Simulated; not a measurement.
**BAs, zinc blende: band edges under a change of volume**

How fast do the gaps move when the cell is scaled evenly? The geometries come from the semilocal relaxation.

Calculated with an electronic-structure code, HSE06, PAW files of the set soft_1, cutoff 600 eV, Fermi–Dirac smearing 0.02 eV, k-mesh 7×7×7, no spin polarisation, no spin-orbit coupling.

Reference cell, relaxed at zero pressure with PBEsol (F-43m): a = 3.3712 Å, b = 3.3712 Å, c = 3.3712 Å, α = 60.00°, β = 60.00°, γ = 60.00°.

```
atom       x       y       z
  As  0.7500  0.7500  0.7500
   B  0.0000  0.0000  0.0000
```

Levels are read on the k-mesh and along lines from Γ to X = (0.5, 0, 0.5), L = (0.5, 0.5, 0.5), K = (0.375, 0.375, 0.75) and W = (0.5, 0.25, 0.75) in the reciprocal basis of this cell (the letters only name these points), and count from the highest filled level.

```
ln(V/V0)  gap (eV)  direct gap at Γ (eV)  lowest empty along Γ–X (Γ left out) (eV)  lowest empty at K (eV)
 −0.0619     1.774                 4.208                                     1.774                   2.717
 −0.0408     1.798                 4.178                                     1.798                   2.730
 −0.0202     1.820                 4.149                                     1.820                   2.740
  0.0000     1.841                 4.122                                     1.841                   2.750
  0.0392     1.881                 4.070                                     1.881                   2.766
  0.0583     1.899                 4.045                                     1.899                   2.772
```

**Question.** Fit the lowest empty level along Γ–X (Γ left out) and give it at ln(V/V0) = 0.0198, a row left out above.

A straight line through the 6 rows: the means are −0.004233 for ln(V/V0) and 1.8355 for the level, Σ(Δx)² = 0.01073 and ΣΔxΔy = 0.01114, so the slope is 0.01114/0.01073 = 1.0376 and the intercept 1.8355 − (1.0376)(−0.004233) = 1.8399.

The slope is the volume deformation potential of this gap, 1.04 eV, as a mean over the range. The line gives 1.860 eV. The run itself gives 1.862 eV, so the estimate misses by 0.002 eV; the fitted rows themselves lie up to 0.002 eV off the law.

The gap lies below the direct one at Γ in every row. Spin-orbit coupling, left out here, splits the valence top by 0.1 eV or more with such elements and lowers the gap.

Measured cost of this study's runs, whether or not they are used above (BAs, 2 atoms, cutoff 600 eV), all on 8 threads of Arm Neoverse N1, shared host:

| run | level | k-mesh | runs | wall time |
| --- | --- | --- | --- | --- |
| cell relaxation | PBEsol | 10×10×10 | 1 | 3.9 s |
| relaxation of atoms and bands | PBEsol | 10×10×10 | 7 | 2.6 to 3.1 s each |
| SCF and bands | HSE06 | 7×7×7 | 7 | 6.9 to 7.4 min each |

[Logs are printed without paths, hosts, clocks, repeated set-up lines and the standing remarks that a program may print on its own settings, such as how far it seeks lower states.]
